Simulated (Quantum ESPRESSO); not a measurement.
Entries from a set of simulations; values are calculated unless marked as measured.

## AlGa3P4 (Ga on 75 % of the Al sites, one arrangement): unfolded bands

The structure is orthorhombic, space group Amm2 (No. 38). Conventional cell: a = 3.857 Å, b = 7.713 Å, c = 10.908 Å, α = 90.00°, β = 90.00°, γ = 90.00°. Nearest to Ga lie 4 P at 2.36 Å. Al has 4 P at 2.36 Å nearest. Nearest to P lie 2 Ga at 2.36 Å and 2 Al at 2.36 Å. P has 3 Ga at 2.36 Å and 1 Al at 2.36 Å nearest. P has 4 Ga at 2.36 Å nearest. It derives from AlP. Farther neighbours are not listed.

```
method                                                                                                  : DFT, LDA, plane waves, ultrasoft GBRV pseudopotentials, scalar-relativistic
program                                                                                                 : Quantum ESPRESSO 7.5
settings of one run                                                                                     : cutoff 544.2 eV, 4×4×4 k-mesh, fd occupations, smearing width 0.02 eV, gbrv-lda-1.5, 98 bands, photon energies (21.2, 150, 1486.7, 5414.7, 8047.8) eV, gaussian fwhm 0.15 eV, lorentzian fwhm at zero 0.05 eV, lorentzian slope 0.05 eV per eV, sample temperature 77 K, light linear, analyser angle 54.7 deg from the beam (unpolarised) or the polarisation (linear), emission gaussian fwhm 0.5 eV, DOS method Gaussian
cost                                                                                                    : 4 runs, 7.3 min in all on 8 MPI ranks of Arm Neoverse V2, shared host (the runs of this entry)
notes                                                                                                   : The structure was built from a prototype and need not be the compound’s stable phase. At 1486.7 eV the valence spectrum has its highest listed peaks within 13 eV at 1.6 eV (P 3p), 2.3 eV (P 3p), 3.0 eV (mixed, P 3p leading), 6.2 eV (Ga 4s) and 10.0 eV (P 3s), and the deeper Ga 3d line at 14.5 eV is higher still (without the spin–orbit splitting that a measurement shows). Semilocal Kohn–Sham gaps are too small.
least gap of the main run, on its meshes and path                                                       : 1.42 eV
valence top among the solved points                                                                     : 0.00 eV, weight 0.99 at (0.00, 0.00, 0.00) of the small cell's zone
conduction bottom among the solved points                                                               : 1.42 eV, weight 0.32 at (0.50, 0.50, 0.00) of the small cell's zone
weight of the stored levels near the edges (6 eV each way at most) held by levels of under half a state : 19 %, in 4.5 levels a point
```

In AlGa3P4 (Ga on 75 % of the Al sites, one arrangement), 70 % of the unfolded weight of the stored levels near the edges (6 eV each way at most) lies in levels of weight 0.8 or more, which follow one band of the small cell, and 19 % in levels under 0.5; close or degenerate levels can share a band's weight without a visible splitting, and the cell has a gap of 1.42 eV. At 21.2 eV the valence spectrum has its highest listed peaks within 10.8 eV at 1.1 eV (P 3p), 1.6 eV (P 3p), 2.0 eV (P 3p), 2.3 eV (P 3p) and 3.0 eV (P 3p).

[Logs are printed without paths, hosts, clocks, repeated set-up lines and the standing remarks that a program may print on its own settings, such as how far it seeks lower states.]

[Hosts, paths, dates, database ids (printed as entryN), source tags and the programs' standing remarks are cut or masked in the printed files.]

[Maps of the electrostatic potential energy from the unnamed code leave out the sawtooth potential of an applied field or a dipole correction, so their vacuum need not be flat; work functions include it.]
